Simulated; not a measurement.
# TiSi (model cell, started as rocksalt type): phonon inputs changed

Which inputs matter for the phonons of TiSi (model cell, started as rocksalt type), and which break the run?

Calculated with an electronic-structure code; DFT PBEsol, scalar-relativistic, plane waves, PAW.

The structure was built from a prototype and need not be the compound's stable phase.

### Step 1. The structure

Symmetry: Fm-3m, No. 225, cubic system. The conventional cell has a = 5.037 Å, b = 5.037 Å, c = 5.037 Å, α = 90.00°, β = 90.00°, γ = 90.00°. Nearest to Ti lie 6 Si at 2.52 Å. Si has 6 Ti at 2.52 Å nearest. Farther neighbours are not listed.

As a file:

```cif
data_structure
_symmetry_space_group_name_H-M 'P 1'
_symmetry_Int_Tables_number 1
_cell_length_a 3.5619
_cell_length_b 3.5619
_cell_length_c 3.5619
_cell_angle_alpha 60.000
_cell_angle_beta 60.000
_cell_angle_gamma 60.000
_cell_volume 31.95
loop_
_atom_site_label
_atom_site_type_symbol
_atom_site_fract_x
_atom_site_fract_y
_atom_site_fract_z
_atom_site_occupancy
Ti1 Ti 0.00000 0.00000 0.00000 1
Si2 Si 0.50000 0.50000 0.50000 1
```

### Step 2. Zone-centre response

The cell comes from relaxations at this level that are not shown. The zone centre comes first: it holds the modes that light can see, as far as symmetry allows. No field response is asked, since the mesh shows no gap.

Input file input.yaml:

```yaml
crystal:
  lattice:
    - [0.0, 2.5186572446, 2.5186572446]
    - [2.5186572446, 0.0, 2.5186572446]
    - [2.5186572446, 2.5186572446, 0.0]
  atoms:
    - { symbol: Ti, position: [0.0, 0.0, 0.0] }
    - { symbol: Si, position: [0.5, 0.5, 0.5] }
kpoints:
  mp_grid: { grid: [12, 12, 12] }
hamiltonian:
  xc: pbesol
scf:
  occupations: { method: methfessel_paxton, width: 0.15 }
output:
  eigenvalues: true
phonons:
  method: dfpt
```

The run is started by

```sh
> dft run input.yaml --threads 4 --pin off --max-ram 7168MiB --backend cpu --events-out ev --progress --plain --runs-dir out
```

Numbers of over 12 decimals in the logs are rounded to 6 here.

Log:

```text
Engine: dft, x86_64-unknown-linux-gnu
Pseudopotentials: kind: paw
Pseudopotential: Ti, paw, valence charge 12, recommended cutoff 420 eV (normal), Ti.paw
Pseudopotential: Si, paw, valence charge 4, recommended cutoff 420 eV (normal), Si.paw
Functional definition: PBEsol
  exchange = pbesol_x
  correlation = pbesol_c
Crystal: 2 atoms, lattice volume = 31.955 Å³
Basis set: ecut = 420 eV, 609 PW (Γ), exchange–correlation on 48×48×48 points (8 copies of the dense FFT grid, shifted against one another)
Bands: 12, of which v1, the nominal top of the filled ones, is band 8 counted from 1 (7 counted from 0)
Symmetry: 48 space group operations
k-points: 163 of 1728 (irreducible under 8 space group operations, time reversal used)
Non-local potential: Ti, projectors of the file, l = 0: 3, l = 1: 2, l = 2: 3, l = 3: 1
Non-local potential: Si, projectors of the file, l = 0: 2, l = 1: 2, l = 2: 2
PAW form: soft (Blöchl's): semilocal exchange-correlation on the pseudo side does not see the compensation charge
PAW frozen core: Ti, regenerated for the run's functional, and the local potential with it (the file was generated under x = pbe(κ = 0.804, μ = 0.219515), c = pbe(β = 0.066725))
PAW frozen core: Si, regenerated for the run's functional, and the local potential with it (the file was generated under x = pbe(κ = 0.804, μ = 0.219515), c = pbe(β = 0.066725))
PAW one-centre angular grid: Ti, 590 points (default); XC on 64 Gauss nodes
PAW one-centre angular grid: Si, 110 points (default); XC on 64 Gauss nodes
Initial density: superposition of atomic densities (neutral atoms: chi_scale 0, normalization atom), corrected by the library's trained network
Initial wavefunctions: pseudopotential atomic-orbital guess
Functional: x = pbesol(κ = 0.804, μ = 0.123457), c = pbesol(β = 0.046)
SCF iter   1: F=—  HF=-3096.372912 eV  |F-HF|=—  |Δ(HF+E_count)|=         —  Δρ=8.51e-3  dr2=2.24e-2  ethr=1.77e-3  ⟨swp⟩=5.0  Hψ=10489  notcnv=0
preconditioner: auto → none  [metal: Δε(μ)=0.004 eV  Ē_g=5.861 eV  σ=0.150 eV  W_gap=0.02  n_scr=8 (ndim 8)  ℏωp=18.6 eV  f_vac=0.000  D(μ)=0.58/eV (n_scr^D=0)  sad-step TF]
SCF iter   2: F=—  HF=-3096.369947 eV  |F-HF|=—  |Δ(HF+E_count)|=   2.96e-3  S|Δr|=    0.00e0  Δρ=4.94e-3  dr2=8.23e-3  ethr=1.40e-4  ⟨swp⟩=1.0  Hψ=3260  notcnv=0
SCF iter   3: F=—  HF=-3096.368397 eV  |F-HF|=—  |Δ(HF+E_count)|=   1.55e-3  S|Δr|=    0.00e0  Δρ=3.31e-4  dr2=4.30e-5  ethr=5.14e-5  ⟨swp⟩=2.2  Hψ=2401  notcnv=0
SCF iter   4: F=—  HF=-3096.368394 eV  |F-HF|=—  |Δ(HF+E_count)|=   3.69e-6  S|Δr|=    0.00e0  Δρ=6.21e-5  dr2=5.71e-7  ethr=2.68e-7  ⟨swp⟩=2.8  Hψ=3183  notcnv=0
SCF iter   5: F=—  HF=-3096.368395 eV  |F-HF|=—  |Δ(HF+E_count)|=   1.44e-6  S|Δr|=    0.00e0  Δρ=8.02e-6  dr2=7.27e-9  ethr=3.57e-9  ⟨swp⟩=2.2  Hψ=3163  notcnv=0
SCF iter   6: F=—  HF=-3096.368395 eV  |F-HF|=—  |Δ(HF+E_count)|=   8.52e-9  S|Δr|=    0.00e0  Δρ=6.21e-7  dr2=7.04e-11  ethr=4.54e-11  ⟨swp⟩=2.7  Hψ=3174  notcnv=0
SCF iter   7: F=-3096.368395 eV  HF=-3096.368395 eV  |F-HF|=0.00e0  |Δ(HF+E_count)|=  2.18e-11  S|Δr|=    0.00e0  Δρ=4.73e-8  dr2=4.94e-13  ethr=1.00e-12  ⟨swp⟩=5.0  Hψ=7533  notcnv=0
SCF 1 converged in 7 iterations: F = -3096.368395 eV  dr2 = 4.94e-13
  greatest PAW one-centre occupation: 0.999 electrons in one spin orbital (limit 2), on the Ti atom at site 0 (counted from 0), in its partial waves of l = 0
DFPT response loops at Γ: preconditioner auto → Kerker (q_TF=auto, 2.431 Å⁻¹) (partly filled bands, converged f_vac=0.000); β = 1.00, the filter's whole step (`scf.mixing.beta` (0.50) is not read by the response loops under this deck's `scf.mixing.preconditioner`; to damp them name `kerker` or `kerker_dos`, under which they read `scf.mixing.beta`, and type it under 1.00, their step now; both keys bind the ground state too); Broyden in place of MSR1
SCF converged after 7 iterations
Stability not checked: this state was not tested for a lower state beside it, because cold or Methfessel-Paxton smearing, or corrected tetrahedra, fill the levels in a way that the test cannot read (fill_not_monotonic; see scf.lower_state_search)
Free energy (F): -3096.368395 eV
Harris-Foulkes:  -3096.368395 eV  (|F-HF|=0.00e0)
Internal energy: -3096.368525 eV  (E = F + TS)
E sigma→0 (E₀):  -3096.368428 eV
Entropy (-TS):   0.000129 eV (0.065 meV/atom)
Fermi energy:    11.458700 eV
--- Per-component energies (eV) ---
  E_band       = -155.738344
  E_kinetic    = 314.927207
  E_local      = -987.155709  (includes V_loc(G=0)·N_el)
  E_nonlocal   = 36.569507
  E_hartree    = 411.812496
  E_xc         = -152.935933
  E_vxc        = -170.314751  (∫ρ·V_xc dr)
  E_paw        = -1521.730712  (= ΣΔE_a)
  E_vpaw       = -173.389705  (= ΣTr[D̂ρ^β])
  E_aug_tail   = 0.000105  (compensation charges beyond the density's cutoff)
  E_ewald      = -1198.026431
  E_core_change = 0.170945  (= ΣΔE_core)
  E_smearing   = 0.000129  (= −TS)
  E_closure    = 0.000000  (closes the sum)
  Σ components = -3096.368395   (vs F -3096.368395, Δ=0.00e0)
--- Band table (eV; the first three rows and the last of 163) ---
  k-point 0: bands = [... 4 lower, 1.1220, 11.4303, 11.4303, 11.4303, 11.8328, 11.8328, 14.9194, 14.9194]
  k-point 1: bands = [... 4 lower, 1.2477, 11.1811, 11.3963, 11.3963, 11.7046, 11.7046, 14.6933, 15.2648]
  k-point 2: bands = [... 4 lower, 1.6184, 10.4532, 10.9667, 10.9667, 11.8665, 11.8665, 14.2804, 16.0532]
  k-point 162: bands = [... 4 lower, 4.6671, 8.4356, 8.4356, 9.4208, 13.4509, 13.4509, 13.6528, 13.6568]
--- Phonons (Γ-DFPT): 2 representative perturbations + reference, on 163 of 1728 k-points (Σ response iterations 6) ---
  k mesh reduced under 8 symmetry operations, with k and −k counted as one. Each operation leaves every solved perturbation unchanged. A smaller set is not used because it would not reduce the number of displacements times k-points to solve
  ASR residual: 1.218e-5 → 0.000e0 eV/Å²; symmetrization residual: 3.656e-6 eV/Å²
  ASR residual per site (eV/Å²): 1.07e-5 1.22e-5
  Γ frequencies (cm⁻¹): 0.00 0.00 0.00 410.94 410.94 410.94
  non-analytic LO–TO correction: not included (Born effective charges unavailable; polar crystals: no LO–TO splitting at Γ)
```

It took 4.4 s on 4 threads of AMD EPYC 7R43, shared host; peak memory 0.53 GiB.

Numbers from this step:

```yaml
volume_per_atom: 15.98 Å³
gap_on_the_k_mesh: 0 eV
sum_rule_residual_before_enforcement: 1.22e-5 eV/Å²
point_group: m-3m
highest_optical_mode_at_the_zone_centre_no_lo_to_term: 410.9 cm⁻¹
lowest_optical_zone_centre_mode: 410.9 cm⁻¹
```

Patterns of degenerate modes are one choice out of their space. The modes at Γ (shares of kinetic energy by element, %):

| mode | frequency (cm⁻¹) | symmetry | Ti % | Si % |
| --- | --- | --- | --- | --- |
| 1 | 0.0 | acoustic | 63 | 37 |
| 2 | 0.0 | acoustic | 63 | 37 |
| 3 | 0.0 | acoustic | 63 | 37 |
| 4 | 410.9 | T1u | 37 | 63 |
| 5 | 410.9 | T1u | 37 | 63 |
| 6 | 410.9 | T1u | 37 | 63 |

Displacements in mode 6 (410.9 cm⁻¹), the largest set to 1:
```
Ti1  0.00  0.00 -0.59
Si2  0.00  0.00  1.00
```

Before it was imposed, the acoustic sum rule was missed by 1.2e-5 eV/Å². Small misses are needed for a sound result but don't prove that mesh and cutoff are converged. The lowest optical mode is real, 411 cm⁻¹.

### Step 3. Response at finite wavevector

Stability and thermal properties need the whole zone. Linear response on a 4×4×4 q mesh gives force constants as far as a supercell of that size would.

Changes to input.yaml since step 2:

```diff
@@ -18 +18,8 @@
   method: dfpt
+  qmesh: [4, 4, 4]
+  temperatures: { t_max: 1000, t_step: 50 }
+  qpath:
+    path:
+      - [[0.0, 0.0, 0.0], [0.5, 0.0, 0.5], [0.625, 0.25, 0.625]]
+      - [[0.375, 0.375, 0.75], [0.0, 0.0, 0.0], [0.5, 0.5, 0.5], [0.5, 0.25, 0.75], [0.5, 0.0, 0.5]]
+    npoints: 10
```

Log:

```text
[...]
Crystal: 2 atoms, lattice volume = 31.955 Å³
Basis set: ecut = 420 eV, 609 PW (Γ), exchange–correlation on 48×48×48 points (8 copies of the dense FFT grid, shifted against one another)
Bands: 12, of which v1, the nominal top of the filled ones, is band 8 counted from 1 (7 counted from 0)
Symmetry: 48 space group operations
k-points: 72 of 1728
[...]
SCF iter   1: F=—  HF=-3096.372918 eV  |F-HF|=—  |Δ(HF+E_count)|=         —  Δρ=8.51e-3  dr2=2.24e-2  ethr=1.77e-3  ⟨swp⟩=5.0  Hψ=4613  notcnv=0
[...]
SCF iter   7: F=-3096.368395 eV  HF=-3096.368395 eV  |F-HF|=1.36e-12  |Δ(HF+E_count)|=  2.77e-11  S|Δr|=    0.00e0  Δρ=5.29e-8  dr2=5.76e-13  ethr=1.00e-12  ⟨swp⟩=5.0  Hψ=3421  notcnv=0
SCF 1 converged in 7 iterations: F = -3096.368395 eV  dr2 = 5.76e-13
[...]
iter 1 solved again at ethr=8.59e-9 eV; its pass at ethr=3.10e-3 eV (dr2=1.38e-6 eV) is discarded
SCF iter   1: F=—  HF=-3096.368395 eV  |F-HF|=—  |Δ(HF+E_count)|=         —  Δρ=6.75e-8  dr2=1.03e-12  ethr=8.59e-9  ⟨swp⟩=3.0  Hψ=7385  notcnv=0
eigensolver tolerance schedule: the retry pair's looser diagonalisation over-reported the residual by 1339427.80 of it (diagonalisation noise at an unbounded share of the residual, at the tolerance the schedule requests for it); recorded, not acted on — ethr = c·dr2/N_el stays at c = 1.0e-1
[...]
SCF iter   2: F=-3096.368395 eV  HF=-3096.368395 eV  |F-HF|=0.00e0  |Δ(HF+E_count)|=  8.72e-10  S|Δr|=    0.00e0  Δρ=4.47e-8  dr2=2.16e-13  ethr=1.00e-12  ⟨swp⟩=4.9  Hψ=3160  notcnv=0
SCF 2 converged in 2 iterations: F = -3096.368395 eV  dr2 = 2.16e-13
phonons: the bands overlap, so this run is a metal and interpolates without the dipole-dipole term. If the crystal is really an insulator or semiconductor, its LO-TO splitting is missing
NSCF: frozen V_eff on 72 k-points
[...]
DFPT response loops at q = (0, 0, 0) (fractional): preconditioner auto → Kerker (q_TF=auto, 2.431 Å⁻¹) (partly filled bands, converged f_vac=0.000); β = 1.00, the filter's whole step (`scf.mixing.beta` (0.50) is not read by the response loops under this deck's `scf.mixing.preconditioner`; to damp them name `kerker` or `kerker_dos`, under which they read `scf.mixing.beta`, and type it under 1.00, their step now; both keys bind the ground state too); Broyden in place of MSR1
[...]
SCF converged after 7 iterations
[...]
Free energy (F): -3096.368395 eV
[...]
Internal energy: -3096.368525 eV  (E = F + TS)
E sigma→0 (E₀):  -3096.368428 eV
Entropy (-TS):   0.000129 eV (0.065 meV/atom)
Fermi energy:    11.458700 eV
[...]
--- Band table (eV; the first three rows and the last of 72) ---
  k-point 0: bands = [... 4 lower, 1.1220, 11.4303, 11.4303, 11.4303, 11.8328, 11.8328, 14.9194, 14.9194]
  k-point 1: bands = [... 4 lower, 1.2477, 11.1811, 11.3963, 11.3963, 11.7046, 11.7046, 14.6933, 15.2648]
  k-point 2: bands = [... 4 lower, 1.6184, 10.4532, 10.9667, 10.9667, 11.8665, 11.8665, 14.2804, 16.0532]
  k-point 71: bands = [... 4 lower, 4.6671, 8.4356, 8.4356, 9.4208, 13.4509, 13.4509, 13.6528, 13.6568]
--- Phonons (Γ-DFPT): 2 representative perturbations + reference (Σ response iterations 6) ---
  ASR residual: 1.400e-5 → 0.000e0 eV/Å²; symmetrization residual: 2.979e-6 eV/Å²
  ASR residual per site (eV/Å²): 1.40e-5 1.34e-5
  Γ frequencies (cm⁻¹): 0.00 0.00 0.00 410.94 410.94 410.94
--- Phonons (arbitrary-q DFPT): 8 irreducible q on the 4×4×4 mesh ---
  q = [0.0000, 0.0000, 0.0000] (star 1, of the zone-centre solve; hermiticity 5.42e-7, symmetrization 5.97e-13): -0.00 -0.00 -0.00 410.94 410.94 410.94
  q = [0.0000, 0.0000, 0.2500] (star 8, 2 solved perturbations on 936 of 1728 k-point pairs; hermiticity 2.00e-7, symmetrization 4.12e-8): 138.67 138.67 174.02 379.87 379.87 393.22
[...]
q = [0.0000, 0.2500, 0.2500] (star 6, 4 solved perturbations in 1608 linear systems a pass and spin channel, the states on 510 of 1728 k-point pairs; hermiticity 5.31e-7, symmetrization 1.95e-7): 79.93 79.93 247.01 332.86 396.93 396.93
[...]
sum rule: each row above includes the acoustic sum rule's correction from the zone centre's row sums; it moved no ω² by more than (0.36 cm⁻¹)²
  mesh force constants: q→R imaginary residual 5.52e-18; ASR residual 1.400e-5 → 0.000e0 eV/Å²; symmetrization residual 7.105e-15 eV/Å²
  interpolated dispersion: 62 rows × 6 modes
  density of states and harmonic sums: on the 24×24×24 q-mesh, interpolated from the force constants of a 4×4×4 supercell (no non-analytic term)
  largest difference from the sums on the solved wave vectors: F 1.05e-2 eV, S 1.45e-5 and C_V 4.02e-6 eV/K
  zero-point energy: 0.102086 eV/cell   skipped modes (ω ≤ 0): 3   left out of the sums: 3.62e-5 of the cell's modes: C_V's classical limit lies that fraction below 3 k_B per atom; for a crystal, a wire or a layer, F and S can be off by more, and a phonons.interpolated_qmesh denser along its periods is the remedy for the sampling
```

Elapsed: 1.8 min, on 4 threads; peak memory 1.7 GiB.

This step gave:

| Property | Result |
| --- | --- |
| sum-rule residual before enforcement | 1.40e-5 eV/Å² |
| lowest frequency on the path | 0 cm⁻¹ |
| highest frequency on the path or at a solved wavevector | 410.9 cm⁻¹ |
| mean frequency | 274.5 cm⁻¹ |
| Debye temperature (second moment) | 545 K |
| logarithmic mean frequency | 250.1 cm⁻¹ |
| lowest mode on the q mesh (acoustic modes at Γ apart) | 79.93 cm⁻¹ |
| zero-point energy per atom | 51.04 meV |
| heat capacity at 300 K | 21.33 J/(mol atoms K) |
| vibrational entropy at 300 K | 22.33 J/(mol atoms K) |
| edges of the widest gap between branches, on path and mesh | 294.3, 321.7 cm⁻¹ |

Frequencies (cm⁻¹) solved at each irreducible wavevector; negative means imaginary. Frequencies by wavevector, by row:

| q in reciprocal lattice units | star | mode 1 | mode 2 | mode 3 | mode 4 | mode 5 | mode 6 |
| --- | --- | --- | --- | --- | --- | --- | --- |
| 0 0 0 | 1 | 0 | 0 | 0 | 410.9 | 410.9 | 410.9 |
| 0 0 0.25 | 8 | 138.7 | 138.7 | 174 | 379.9 | 379.9 | 393.2 |
| 0 0 -0.5 | 4 | 241 | 241 | 294.3 | 322.9 | 322.9 | 349.5 |
| 0 0.25 0.25 | 6 | 79.9 | 79.9 | 247 | 332.9 | 396.9 | 396.9 |
| 0 0.25 -0.5 | 24 | 186.9 | 187.3 | 208.6 | 359.7 | 360.6 | 383.2 |
| 0 0.25 -0.25 | 12 | 98.4 | 237.3 | 274.1 | 330.1 | 344.9 | 394.3 |
| 0 -0.5 -0.5 | 3 | 117.7 | 122.4 | 122.4 | 369.2 | 381 | 381 |
| 0.25 -0.5 -0.25 | 6 | 130.1 | 130.1 | 264.4 | 338.5 | 384.2 | 384.2 |

Symmetry leaves 8 wavevectors to solve. The lowest mode among them, the acoustic zeros apart, lies at q = (0, 0.25, 0.25) and is real, 79.9 cm⁻¹.

### Step 4. Test: Raman on, field off

The change under test: Raman on, field off. Against the base run the input also has no q mesh and a cap on SCF iterations.

input.yaml, the sections that differ from step 3:

```yaml
scf:
  occupations: { method: methfessel_paxton, width: 0.15 }
  max_iter: 70
phonons:
  method: dfpt
  raman: true
  dielectric: false
# crystal, kpoints, hamiltonian, output: as in step 3
```

Log:

```text
Error: invalid value for `phonons.raman`: set without dielectric: true under method: dfpt — Raman tensors are formed of the response to a field; remove raman, or set dielectric: true
```

It took 0.05 s on 4 threads; peak memory 0.042 GiB.

The input was rejected at the start.

The program's message: “Error: invalid value for `phonons.raman`: set without dielectric: true under method: dfpt — Raman tensors are formed of the response to a field; remove raman, or set dielectric: true”

The fault put into the input: Raman tensors without the field response.

### Step 5. Test: cold smearing 0.2 eV

The change under test: cold smearing 0.2 eV. Smearing changes how the states near the Fermi level or the gap screen a displacement. Against the base run the input also has a 2×2×2 q mesh.

input.yaml, the sections that differ from step 4:

```yaml
scf:
  occupations: { method: cold, width: 0.2 }
phonons:
  method: dfpt
  qmesh: [2, 2, 2]
  temperatures: { t_max: 1000, t_step: 50 }
  qpath:
    path:
      - [[0.0, 0.0, 0.0], [0.5, 0.0, 0.5], [0.625, 0.25, 0.625]]
      - [[0.375, 0.375, 0.75], [0.0, 0.0, 0.0], [0.5, 0.5, 0.5], [0.5, 0.25, 0.75], [0.5, 0.0, 0.5]]
    npoints: 10
# crystal, kpoints, hamiltonian, output: as in step 4
```

Log:

```text
[...]
Crystal: 2 atoms, lattice volume = 31.955 Å³
Basis set: ecut = 420 eV, 609 PW (Γ), exchange–correlation on 48×48×48 points (8 copies of the dense FFT grid, shifted against one another)
Bands: 12, of which v1, the nominal top of the filled ones, is band 8 counted from 1 (7 counted from 0)
Symmetry: 48 space group operations
k-points: 72 of 1728
[...]
SCF iter   1: F=—  HF=-3096.373070 eV  |F-HF|=—  |Δ(HF+E_count)|=         —  Δρ=8.42e-3  dr2=2.17e-2  ethr=1.77e-3  ⟨swp⟩=5.0  Hψ=4580  notcnv=0
[...]
SCF iter   7: F=-3096.368683 eV  HF=-3096.368683 eV  |F-HF|=0.00e0  |Δ(HF+E_count)|=  2.82e-11  S|Δr|=    0.00e0  Δρ=5.08e-8  dr2=5.82e-13  ethr=1.00e-12  ⟨swp⟩=5.1  Hψ=3390  notcnv=0
SCF 1 converged in 7 iterations: F = -3096.368683 eV  dr2 = 5.82e-13
[...]
SCF iter   2: F=-3096.368683 eV  HF=-3096.368683 eV  |F-HF|=1.36e-12  |Δ(HF+E_count)|=  2.38e-10  S|Δr|=    0.00e0  Δρ=4.42e-8  dr2=2.05e-13  ethr=1.00e-12  ⟨swp⟩=4.7  Hψ=3009  notcnv=0
SCF 2 converged in 2 iterations: F = -3096.368683 eV  dr2 = 2.05e-13
[...]
SCF converged after 7 iterations
[...]
Free energy (F): -3096.368683 eV
[...]
Internal energy: -3096.368170 eV  (E = F + TS)
E sigma→0 (E₀):  -3096.368512 eV
Entropy (-TS):   -0.000513 eV (-0.257 meV/atom)
Fermi energy:    11.454981 eV
Step filling:    the computed levels leave a gap of 0.0005 eV = 0.0 smearing widths at the electron count; against every level under it full and every level over it empty, smearing changes F+E_penalty+E_count by -0.137 meV and its σ→0 estimate by +0.034 meV
[...]
--- Band table (eV; the first three rows and the last of 72) ---
  k-point 0: bands = [... 4 lower, 1.1217, 11.4313, 11.4313, 11.4313, 11.8339, 11.8339, 14.9189, 14.9189]
  k-point 1: bands = [... 4 lower, 1.2474, 11.1820, 11.3972, 11.3972, 11.7056, 11.7056, 14.6930, 15.2645]
  k-point 2: bands = [... 4 lower, 1.6181, 10.4537, 10.9675, 10.9675, 11.8676, 11.8676, 14.2805, 16.0531]
  k-point 71: bands = [... 4 lower, 4.6668, 8.4357, 8.4357, 9.4209, 13.4518, 13.4518, 13.6537, 13.6583]
[...]
ASR residual: 1.335e-5 → 0.000e0 eV/Å²; symmetrization residual: 2.767e-6 eV/Å²
  ASR residual per site (eV/Å²): 1.05e-5 1.34e-5
  Γ frequencies (cm⁻¹): 0.00 0.00 0.00 410.57 410.57 410.57
--- Phonons (arbitrary-q DFPT): 3 irreducible q on the 2×2×2 mesh ---
[...]
interpolated dispersion: 62 rows × 6 modes
[...]
```

Elapsed: 18 s, on 4 threads; peak memory 0.8 GiB; 66 s of CPU time.

This step gave:

* sum-rule residual before enforcement: 1.34e-5 eV/Å²
* highest frequency on the path or at a solved wavevector: 410.6 cm⁻¹
* mean frequency: 273.8 cm⁻¹
* Debye temperature (second moment): 541 K
* logarithmic mean frequency: 252.6 cm⁻¹
* highest optical mode at the zone centre (no LO-TO term): 410.6 cm⁻¹
* lowest optical zone-centre mode: 410.6 cm⁻¹
* lowest mode on the q mesh (acoustic modes at Γ apart): 120.1 cm⁻¹
* zero-point energy per atom: 50.91 meV
* heat capacity at 300 K: 21.38 J/(mol atoms K)
* vibrational entropy at 300 K: 22.06 J/(mol atoms K)
* edges of the widest gap between branches, on path and mesh: 294.3, 317.7 cm⁻¹

Frequencies (cm⁻¹) solved at each irreducible wavevector; negative means imaginary. Frequencies by wavevector, by row:

```
q in reciprocal lattice units  star  mode 1  mode 2  mode 3  mode 4  mode 5  mode 6
                        0 0 0     1       0       0       0   410.6   410.6   410.6
                     0 0 -0.5     4   241.1   241.1   294.3   322.9   322.9   349.8
                  0 -0.5 -0.5     3   120.1   124.2   124.2   371.2   382.1   382.1
```

Patterns of degenerate modes are one choice out of their space. Modes at Γ, with each element's share of the kinetic energy:

```csv
mode,frequency (cm⁻¹),symmetry,Ti %,Si %
1,0.0,acoustic,63,37
2,0.0,acoustic,63,37
3,0.0,acoustic,63,37
4,410.6,T1u,37,63
5,410.6,T1u,37,63
6,410.6,T1u,37,63
```

With cold smearing 0.2 eV the modes at Γ move by up to 0.4 cm⁻¹.

(Part 1 of 2 ends here.)

[Logs are printed without paths, hosts, clocks, repeated set-up lines and the standing remarks that a program may print on its own settings, such as how far it seeks lower states.]

[Hosts, paths, dates, database ids (printed as entryN), source tags and the programs' standing remarks are cut or masked in the printed files.]
